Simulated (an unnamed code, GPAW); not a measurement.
# The basis that the transmission of graphene, current along armchair, 2 cells wide; an Al atom over a ring needs, part 2 of 4

Wanted: the zero-bias transmission of graphene, current along armchair, 2 cells wide; an Al atom over a ring on a ladder of levels, with run times.

GPAW 26.7.0 and the unnamed code; unnamed-code plane waves; Landauer transmission by layers, zero bias; PAW set soft_1 (the session's first sound run).

So far: The starting structure; Plane-wave reference (r2SCAN).

## (2) Plane-wave reference (r2SCAN) (continued)

At 0.0000 eV from the Fermi level; k in fractions of b1, b2; points that symmetry leaves. k resolved, by row:

| spin | k1 | k2 | weight | t_junction_0 | channels_crystal_0 |
| --- | --- | --- | --- | --- | --- |
| up | 0 | 0 | 0.04167 | 0 | 0 |
| up | 0.04167 | 0 | 0.08333 | 0 | 0 |
| up | 0.08333 | 0 | 0.08333 | 0 | 0 |
| up | 0.125 | 0 | 0.08333 | 0 | 0 |
| up | 0.1667 | 0 | 0.08333 | 0 | 0 |
| up | 0.2083 | 0 | 0.08333 | 0 | 0 |
| up | 0.25 | 0 | 0.08333 | 0 | 0 |
| up | 0.2917 | 0 | 0.08333 | 0 | 0 |
| up | 0.3333 | 0 | 0.08333 | 0.9405 | 1 |
| up | 0.375 | 0 | 0.08333 | 0 | 0 |
| up | 0.4167 | 0 | 0.08333 | 0 | 0 |
| up | 0.4583 | 0 | 0.08333 | 0 | 0 |
| up | 0.5 | 0 | 0.04167 | 0 | 0 |
| dn | 0 | 0 | 0.04167 | 0 | 0 |
| dn | 0.04167 | 0 | 0.08333 | 0 | 0 |
| dn | 0.08333 | 0 | 0.08333 | 0 | 0 |
| dn | 0.125 | 0 | 0.08333 | 0 | 0 |
| dn | 0.1667 | 0 | 0.08333 | 0 | 0 |
| dn | 0.2083 | 0 | 0.08333 | 0 | 0 |
| dn | 0.25 | 0 | 0.08333 | 0 | 0 |
| dn | 0.2917 | 0 | 0.08333 | 0 | 0 |
| dn | 0.3333 | 0 | 0.08333 | 0.9405 | 1 |
| dn | 0.375 | 0 | 0.08333 | 0 | 0 |
| dn | 0.4167 | 0 | 0.08333 | 0 | 0 |
| dn | 0.4583 | 0 | 0.08333 | 0 | 0 |
| dn | 0.5 | 0 | 0.04167 | 0 | 0 |

Crystal 0, spin up, k parallel (0, 0); distinct values, listed up to 1.5 1/Å. Im kz of the slowest decaying states against energy, zero at the Fermi level:

| energy (eV) | decay 1 (Å⁻¹) | decay 2 (Å⁻¹) | decay 3 (Å⁻¹) | decay 4 (Å⁻¹) |
| --- | --- | --- | --- | --- |
| -1.000 | 0.221 | 0.403 | 0.491 | 0.492 |
| -0.900 | 0.222 | 0.409 | 0.491 | 0.491 |
| -0.850 | 0.223 | 0.412 | 0.491 | 0.491 |
| -0.750 | 0.223 | 0.418 | 0.489 | 0.489 |
| -0.700 | 0.223 | 0.421 | 0.488 | 0.488 |
| -0.600 | 0.223 | 0.427 | 0.485 | 0.485 |
| -0.500 | 0.223 | 0.432 | 0.481 | 0.481 |
| -0.450 | 0.223 | 0.435 | 0.479 | 0.479 |
| -0.350 | 0.221 | 0.440 | 0.474 | 0.474 |
| -0.300 | 0.221 | 0.443 | 0.471 | 0.472 |
| -0.200 | 0.219 | 0.448 | 0.466 | 0.466 |
| -0.100 | 0.217 | 0.453 | 0.459 | 0.459 |
| -0.050 | 0.215 | 0.455 | 0.455 | 0.455 |
| 0.000 | 0.214 | 0.451 | 0.451 | 0.457 |
| 0.050 | 0.212 | 0.447 | 0.447 | 0.460 |
| 0.100 | 0.210 | 0.443 | 0.443 | 0.462 |
| 0.200 | 0.207 | 0.434 | 0.434 | 0.466 |
| 0.300 | 0.202 | 0.423 | 0.424 | 0.470 |
| 0.350 | 0.200 | 0.418 | 0.418 | 0.472 |
| 0.450 | 0.195 | 0.406 | 0.407 | 0.476 |
| 0.500 | 0.192 | 0.400 | 0.400 | 0.478 |
| 0.600 | 0.186 | 0.387 | 0.387 | 0.482 |
| 0.700 | 0.179 | 0.372 | 0.372 | 0.485 |
| 0.750 | 0.175 | 0.364 | 0.364 | 0.487 |
| 0.850 | 0.167 | 0.347 | 0.347 | 0.490 |
| 0.900 | 0.163 | 0.338 | 0.338 | 0.492 |
| 1.000 | 0.153 | 0.318 | 0.318 | 0.495 |

Crystal 0, spin dn, k parallel (0, 0); distinct values, listed up to 1.5 1/Å. Table of Im kz of the slowest decaying states by energy, zero at the Fermi level:

| energy (eV) | decay 1 (Å⁻¹) | decay 2 (Å⁻¹) | decay 3 (Å⁻¹) | decay 4 (Å⁻¹) |
| --- | --- | --- | --- | --- |
| -1.000 | 0.221 | 0.403 | 0.491 | 0.492 |
| -0.850 | 0.223 | 0.412 | 0.491 | 0.491 |
| -0.700 | 0.223 | 0.421 | 0.488 | 0.488 |
| -0.550 | 0.223 | 0.430 | 0.483 | 0.483 |
| -0.450 | 0.223 | 0.435 | 0.479 | 0.479 |
| -0.300 | 0.221 | 0.443 | 0.471 | 0.472 |
| -0.150 | 0.218 | 0.450 | 0.462 | 0.462 |
| 0.000 | 0.214 | 0.451 | 0.451 | 0.457 |
| 0.150 | 0.209 | 0.438 | 0.438 | 0.464 |
| 0.300 | 0.202 | 0.423 | 0.424 | 0.470 |
| 0.450 | 0.195 | 0.406 | 0.407 | 0.476 |
| 0.550 | 0.189 | 0.394 | 0.394 | 0.480 |
| 0.700 | 0.179 | 0.372 | 0.372 | 0.485 |
| 0.850 | 0.167 | 0.347 | 0.347 | 0.490 |
| 1.000 | 0.153 | 0.318 | 0.318 | 0.495 |

The electrostatic potential energy of an electron (with the applied field's), less the Fermi level, planar mean oscillates, so the rows of the table below give means over windows of 2.18 Å about each position, cut where the curve ends. Its first 14 maxima inside the range that stand out by 2 % of the span (Å: eV): 1.1: 2.86, 3.1: 2.80, 5.3: 2.79, 7.5: 2.69, 9.5: 2.57, 11.7: 2.41, 13.8: 2.03, 16.0: 0.673, 18.1: 2.08, 20.2: 2.36, 22.4: 2.59, 24.5: 2.69, 26.6: 2.77, 28.8: 2.84. Its first 14 minima: 2.2: 0.357, 4.2: 0.315, 6.4: 0.248, 8.6: 0.164, 10.6: 0.00716, 12.8: -0.224, 15.3: -1.21, 16.6: -1.19, 19.1: -0.210, 21.3: 0.00641, 23.5: 0.153, 25.5: 0.261, 27.7: 0.311, 29.9: 0.353.

The electrostatic potential energy of an electron (with the applied field's), less the Fermi level, planar mean by z; means over each step:

z (Å), electrostatic potential energy of an electron (with the applied field's), less the Fermi level, planar mean (eV) and a bar from the least value:
```
     1.09       1.35 ########################
     3.27       1.32 ########################
     5.45       1.27 #######################
     7.63       1.19 ######################
     9.81       1.06 #####################
    11.99       0.86 ##################
    14.17       0.37 ############
    16.35      -0.53 
    18.53       0.65 ###############
    20.71       0.95 ###################
    22.89       1.13 ######################
    25.07       1.24 #######################
    27.25       1.32 ########################
    29.43       1.36 #########################
    31.61       1.39 #########################
    33.79       1.78 ##############################
```

The valence density, planar mean (density) oscillates, so the rows of the table below give means over windows of 2.18 Å about each position, cut where the curve ends. Its first 14 maxima inside the range that stand out by 2 % of the span (Å: e/Å³): 2.2: 0.182, 4.2: 0.183, 6.4: 0.183, 8.6: 0.182, 10.6: 0.184, 12.8: 0.184, 15.0: 0.194, 17.0: 0.195, 19.2: 0.183, 21.3: 0.183, 23.5: 0.183, 25.5: 0.182, 27.7: 0.183, 29.9: 0.183. Its first 14 minima: 1.1: 0.0863, 3.1: 0.0867, 5.3: 0.0862, 7.5: 0.0865, 9.5: 0.0865, 11.7: 0.0862, 13.8: 0.0877, 16.0: 0.106, 18.1: 0.0871, 20.2: 0.0868, 22.4: 0.0862, 24.5: 0.0865, 26.6: 0.0865, 28.8: 0.0862.

Valence density, planar mean against z; means over each step:

| z (Å) | density (e/Å³) | rho spin (e/Å³) |
| --- | --- | --- |
| 1.09 | 0.128 | 3.6e-8 |
| 3.27 | 0.128 | 2.0e-8 |
| 5.45 | 0.128 | -3.4e-9 |
| 7.63 | 0.128 | -2.3e-8 |
| 9.81 | 0.128 | -2.5e-8 |
| 11.99 | 0.128 | -1.0e-8 |
| 14.17 | 0.133 | -9.6e-9 |
| 16.35 | 0.144 | 2.1e-8 |
| 18.53 | 0.128 | 1.3e-8 |
| 20.71 | 0.127 | 2.2e-9 |
| 22.89 | 0.127 | 2.3e-8 |
| 25.07 | 0.127 | 2.4e-8 |
| 27.25 | 0.127 | 1.1e-8 |
| 29.43 | 0.127 | -7.4e-9 |
| 31.61 | 0.127 | -2.4e-8 |
| 33.79 | 0.112 | -9.3e-9 |

T at the Fermi level is 0.0784; the potential still steps by 90.7 meV from one lead period to the next, more than the program accepts for a lead, so the cell is too short for a firm reference, and the program's own error estimates apply.

## (3) GPAW, dzp

The script solves lead and junction separately, takes H and S in the orbital basis, and joins semi-infinite leads through their self-energies; the dzp basis is the working standard.

This step: GPAW LCAO, PAW setups; Landauer transmission from Green's functions with principal layers (ASE), zero bias (GPAW 26.7.0).

run.py

```python
import json
import numpy as np
from ase import Atoms
from ase.transport.calculators import TransportCalculator
from gpaw import GPAW, FermiDirac
from gpaw.lcao.tools import get_lcao_hamiltonian
from scipy.linalg import eigh

# The junction with lead layers at both ends, along the third cell vector
device = Atoms(
    ['C', 'C', 'C', 'C', 'C', 'C', 'C', 'C', 'C', 'C', 'C', 'C', 'C', 'C', 'C', 'C', 'C', 'C', 'C', 'C', 'C', 'C', 'C', 'C', 'C', 'C', 'C', 'C', 'C', 'C', 'Al', 'C', 'C', 'C', 'C', 'C', 'C', 'C', 'C', 'C', 'C', 'C', 'C', 'C', 'C', 'C', 'C', 'C', 'C', 'C', 'C', 'C', 'C', 'C', 'C', 'C', 'C', 'C', 'C', 'C', 'C', 'C', 'C', 'C', 'C'],
    positions=[
        [0.00000, 6.00000, 0.35514],
        [2.46000, 6.00000, 0.35514],
        [0.00000, 6.00000, 1.77528],
        [2.46000, 6.00000, 1.77528],
        [1.23000, 6.00000, 2.48556],
        [3.69000, 6.00000, 2.48556],
        [1.23000, 6.00000, 3.90570],
        [3.69000, 6.00000, 3.90570],
        [0.00000, 6.00000, 4.61599],
        [2.46000, 6.00000, 4.61599],
        [0.00000, 6.00000, 6.03613],
        [2.46000, 6.00000, 6.03613],
        [1.23000, 6.00000, 6.74641],
        [3.69000, 6.00000, 6.74641],
        [1.23000, 6.00000, 8.16655],
        [3.69000, 6.00000, 8.16655],
        [0.00000, 6.00000, 8.87683],
        [2.46000, 6.00000, 8.87683],
        [0.00000, 6.00000, 10.29697],
        [2.46000, 6.00000, 10.29697],
        [1.23000, 6.00000, 11.00725],
        [3.69000, 6.00000, 11.00725],
        [1.23000, 6.00000, 12.42739],
        [3.69000, 6.00000, 12.42739],
        [0.00000, 6.00000, 13.13768],
        [2.46000, 6.00000, 13.13768],
        [0.00000, 6.00000, 14.55782],
        [2.46000, 6.00000, 14.55782],
        [1.23000, 6.00000, 15.26810],
        [3.69000, 6.00000, 15.26810],
        [2.46000, 8.05000, 15.97838],
        [1.23000, 6.00000, 16.68824],
        [3.69000, 6.00000, 16.68824],
        [0.00000, 6.00000, 17.39852],
        [2.46000, 6.00000, 17.39852],
        [0.00000, 6.00000, 18.81866],
        [2.46000, 6.00000, 18.81866],
        [1.23000, 6.00000, 19.52894],
        [3.69000, 6.00000, 19.52894],
        [1.23000, 6.00000, 20.94908],
        [3.69000, 6.00000, 20.94908],
        [0.00000, 6.00000, 21.65937],
        [2.46000, 6.00000, 21.65937],
        [0.00000, 6.00000, 23.07951],
        [2.46000, 6.00000, 23.07951],
        [1.23000, 6.00000, 23.78979],
        [3.69000, 6.00000, 23.78979],
        [1.23000, 6.00000, 25.20993],
        [3.69000, 6.00000, 25.20993],
        [0.00000, 6.00000, 25.92021],
        [2.46000, 6.00000, 25.92021],
        [0.00000, 6.00000, 27.34035],
        [2.46000, 6.00000, 27.34035],
        [1.23000, 6.00000, 28.05063],
        [3.69000, 6.00000, 28.05063],
        [1.23000, 6.00000, 29.47077],
        [3.69000, 6.00000, 29.47077],
        [0.00000, 6.00000, 30.18106],
        [2.46000, 6.00000, 30.18106],
        [0.00000, 6.00000, 31.60120],
        [2.46000, 6.00000, 31.60120],
        [1.23000, 6.00000, 32.31148],
        [3.69000, 6.00000, 32.31148],
        [1.23000, 6.00000, 33.73162],
        [3.69000, 6.00000, 33.73162]],
    cell=[[4.92, 0.0, 0.0], [0.0, 12.0, 0.0], [0.0, 0.0, 34.08676]],
    pbc=True,
    magmoms=[0.0, 0.0, 0.0, 0.0, 0.0, 0.0, 0.0, 0.0, 0.0, 0.0, 0.0, 0.0, 0.0, 0.0, 0.0, 0.0, 0.0, 0.0, 0.0, 0.0, 0.0, 0.0, 0.0, 0.0, 0.0, 0.0, 0.5, 0.0, 0.0, 0.0, 0.0, 0.0, 0.0, 0.5, 0.5, 0.0, 0.0, 0.0, 0.0, 0.0, 0.0, 0.0, 0.0, 0.0, 0.0, 0.0, 0.0, 0.0, 0.0, 0.0, 0.0, 0.0, 0.0, 0.0, 0.0, 0.0, 0.0, 0.0, 0.0, 0.0, 0.0, 0.0, 0.0, 0.0, 0.0])

# One principal layer of the lead: the first 16 atoms of the device
lead = Atoms(
    ['C', 'C', 'C', 'C', 'C', 'C', 'C', 'C', 'C', 'C', 'C', 'C', 'C', 'C', 'C', 'C'],
    positions=[
        [0.00000, 6.00000, 0.35514],
        [2.46000, 6.00000, 0.35514],
        [0.00000, 6.00000, 1.77528],
        [2.46000, 6.00000, 1.77528],
        [1.23000, 6.00000, 2.48556],
        [3.69000, 6.00000, 2.48556],
        [1.23000, 6.00000, 3.90570],
        [3.69000, 6.00000, 3.90570],
        [0.00000, 6.00000, 4.61599],
        [2.46000, 6.00000, 4.61599],
        [0.00000, 6.00000, 6.03613],
        [2.46000, 6.00000, 6.03613],
        [1.23000, 6.00000, 6.74641],
        [3.69000, 6.00000, 6.74641],
        [1.23000, 6.00000, 8.16655],
        [3.69000, 6.00000, 8.16655]],
    cell=[[4.92, 0.0, 0.0], [0.0, 12.0, 0.0], [0.0, 0.0, 8.52169]],
    pbc=True,
    magmoms=[0.0, 0.0, 0.0, 0.0, 0.0, 0.0, 0.0, 0.0, 0.0, 0.0, 0.0, 0.0, 0.0, 0.0, 0.0, 0.0])

settings = dict(mode='lcao', basis='dzp', xc='PBE', h=0.2,
                occupations=FermiDirac(0.1), maxiter=250,
                mixer=dict(beta=0.05, nmaxold=8, weight=100.0),
                convergence=dict(density=0.0001))
energies = np.arange(-1, 1 + 1e-9, 0.05)
eta = 0.001
n1, n2 = 24, 1
# k and -k transmit alike, so half of the mesh across the current serves
mesh = [(i, j) for i in range(n1) for j in range(n2) if (i, j) <= (-i % n1, -j % n2)]
weights = np.array([1 if (i, j) == (-i % n1, -j % n2) else 2 for i, j in mesh]) / (n1 * n2)

# [... helper functions left out ...]
fermi_lead = ground_state(lead, (9, 1, 8), 'lead.txt')
fermi_device = ground_state(device, (9, 1, 2), 'device.txt')
# [... loop over the mesh left out, but for ...]
        # Shift the lead onto the potential of the device's first layer
        shift = ((H[:, 0, 0] - H0[:, 0, 0]) / S0[0, 0]).real.mean()
# [...]
kT = 8.617333e-5 * 77
bias = [0.1, 0.2, 0.5, 1.0]
# [... integrals and printing left out ...]
```

Command:

```
$ OMP_NUM_THREADS=1 OPENBLAS_NUM_THREADS=1 python run.py
```

Numbers of over 12 decimals in the logs are rounded to 6 here.

Log:

```text
basis functions: device 845, principal layer 208
Fermi level: lead -1.2321 eV, device -0.6759 eV; lead shifted by -0.1435 eV
largest coupling past the next layer 4.21e-15 eV, largest misfit of the first layer 0.156 eV
  E-E_F (eV)   T up        T down      [channel counts left out]
    -1.000    2.1067e-01  2.1063e-01
    -0.950    1.9873e-01  1.9870e-01
    -0.900    1.8861e-01  1.8858e-01
    -0.850    1.7854e-01  1.7852e-01
    -0.800    1.6813e-01  1.6811e-01
    -0.750    1.5737e-01  1.5736e-01
    -0.700    1.4609e-01  1.4608e-01
    -0.650    1.3794e-01  1.3793e-01
    -0.600    1.2918e-01  1.2917e-01
    -0.550    1.1865e-01  1.1865e-01
    -0.500    1.0528e-01  1.0528e-01
    -0.450    8.7144e-02  8.7142e-02
    -0.400    7.8957e-02  7.8953e-02
    -0.350    7.8645e-02  7.8641e-02
    -0.300    7.8340e-02  7.8336e-02
    -0.250    7.8024e-02  7.8019e-02
[...]
0.650    3.7702e-01  3.7643e-01
     0.700    4.0866e-01  4.0891e-01
     0.750    4.0643e-01  4.0566e-01
     0.800    4.2026e-01  4.2003e-01
     0.850    4.9785e-01  4.9934e-01
     0.900    4.7925e-01  4.8018e-01
     0.950    5.5116e-01  5.5104e-01
     1.000    5.4359e-01  5.4369e-01
conductance at 77 K: 0.077789 G0 a cell; thermopower 0.07039 uV/K
current from the zero-bias T(E) at 0.1 V: 0.60282 uA
current from the zero-bias T(E) at 0.2 V: 1.207 uA
current from the zero-bias T(E) at 0.5 V: 3.7145 uA
current from the zero-bias T(E) at 1.0 V: 9.7249 uA
```

This step gave:

```yaml
conductance: 0.07779 G₀
largest_coupling_past_the_next_principal_layer: 4.21e-15 eV
largest_misfit_of_the_first_principal_layer: 0.1557 eV
shift_that_aligns_the_lead: -0.1435 eV
basis_functions_of_the_junction: 845
basis_functions_of_a_principal_layer: 208
transmission_at_the_fermi_level_spin_up: 0.07779
transmission_at_the_fermi_level_spin_down: 0.07778
```

Each spin. The transmission, zone mean by energy, zero at the Fermi level:

| energy (eV) | T, spin up | T, spin down |
| --- | --- | --- |
| -1.000 | 0.211 | 0.211 |
| -0.950 | 0.199 | 0.199 |
| -0.850 | 0.179 | 0.179 |
| -0.800 | 0.168 | 0.168 |
| -0.700 | 0.146 | 0.146 |
| -0.650 | 0.138 | 0.138 |
| -0.600 | 0.129 | 0.129 |
| -0.500 | 0.105 | 0.105 |
| -0.450 | 0.0871 | 0.0871 |
| -0.400 | 0.0790 | 0.0790 |
| -0.300 | 0.0783 | 0.0783 |
| -0.250 | 0.0780 | 0.0780 |
| -0.150 | 0.0737 | 0.0737 |
| -0.100 | 0.0784 | 0.0784 |
| -0.050 | 0.0780 | 0.0780 |
| 0.000 | 0.0778 | 0.0778 |
| 0.050 | 0.0777 | 0.0777 |
| 0.100 | 0.0776 | 0.0776 |
| 0.150 | 0.0927 | 0.0927 |
| 0.250 | 0.206 | 0.206 |
| 0.300 | 0.214 | 0.214 |
| 0.400 | 0.225 | 0.225 |
| 0.450 | 0.224 | 0.226 |
| 0.500 | 0.306 | 0.306 |
| 0.600 | 0.356 | 0.356 |
| 0.650 | 0.377 | 0.376 |
| 0.700 | 0.409 | 0.409 |
| 0.800 | 0.420 | 0.420 |
| 0.850 | 0.498 | 0.499 |
| 0.950 | 0.551 | 0.551 |
| 1.000 | 0.544 | 0.544 |

Not self-consistent under bias; the bias window is split evenly. Table of current through one cell, from the zero-bias transmission by bias:

| bias (V) | current through one cell, from the zero-bias transmission (μA) |
| --- | --- |
| 0.100 | 0.603 |
| 0.200 | 1.21 |
| 0.500 | 3.71 |
| 1.000 | 9.72 |

At the Fermi level; k in fractions of b1, b2. k resolved, by row:

| k1 | k2 | weight | t_up | t_dn |
| --- | --- | --- | --- | --- |
| 0 | 0 | 0.04167 | 3.64e-13 | 3.64e-13 |
| 0.04167 | 0 | 0.08333 | 3.72e-13 | 3.72e-13 |
| 0.08333 | 0 | 0.08333 | 3.99e-13 | 4.00e-13 |
| 0.125 | 0 | 0.08333 | 4.51e-13 | 4.51e-13 |
| 0.1667 | 0 | 0.08333 | 5.29e-13 | 5.30e-13 |
| 0.2083 | 0 | 0.08333 | 4.57e-11 | 4.49e-11 |
| 0.25 | 0 | 0.08333 | 8.06e-9 | 8.05e-9 |
| 0.2917 | 0 | 0.08333 | 2.28e-6 | 2.28e-6 |
| 0.3333 | 0 | 0.08333 | 0.9335 | 0.9333 |
| 0.375 | 0 | 0.08333 | 2.72e-6 | 2.72e-6 |
| 0.4167 | 0 | 0.08333 | 5.00e-7 | 4.97e-7 |
| 0.4583 | 0 | 0.08333 | 2.76e-7 | 2.82e-7 |
| 0.5 | 0 | 0.04167 | 6.32e-9 | 6.37e-9 |

At the Fermi level T is 0.0778 against 0.0784 in plane waves, which used another functional. Couplings past the next layer reach 4.2e-15 eV, small enough to drop; the matrix elements of the cell's first layer differ from the bulk lead's by up to 0.16 eV. That layer keeps its own values in the calculation, and only beyond it is the lead taken as perfect. The Fermi levels of lead and junction count from different zeros of potential, one for each periodic cell; with both set to zero, the small remaining shift is what aligns them. By hand: G = 0.07779 × 77.48 μS = 6.03 μS, a resistance of 166 kΩ; at 0.1 V a linear junction would pass 0.603 μA, and the integral over the bias window gives 0.603 μA.

(Continued in part 3 of 4.)

[Logs are printed without paths, hosts, clocks, repeated set-up lines and the standing remarks that a program may print on its own settings, such as how far it seeks lower states.]

[Hosts, paths, dates, database ids (printed as entryN), source tags and the programs' standing remarks are cut or masked in the printed files.]
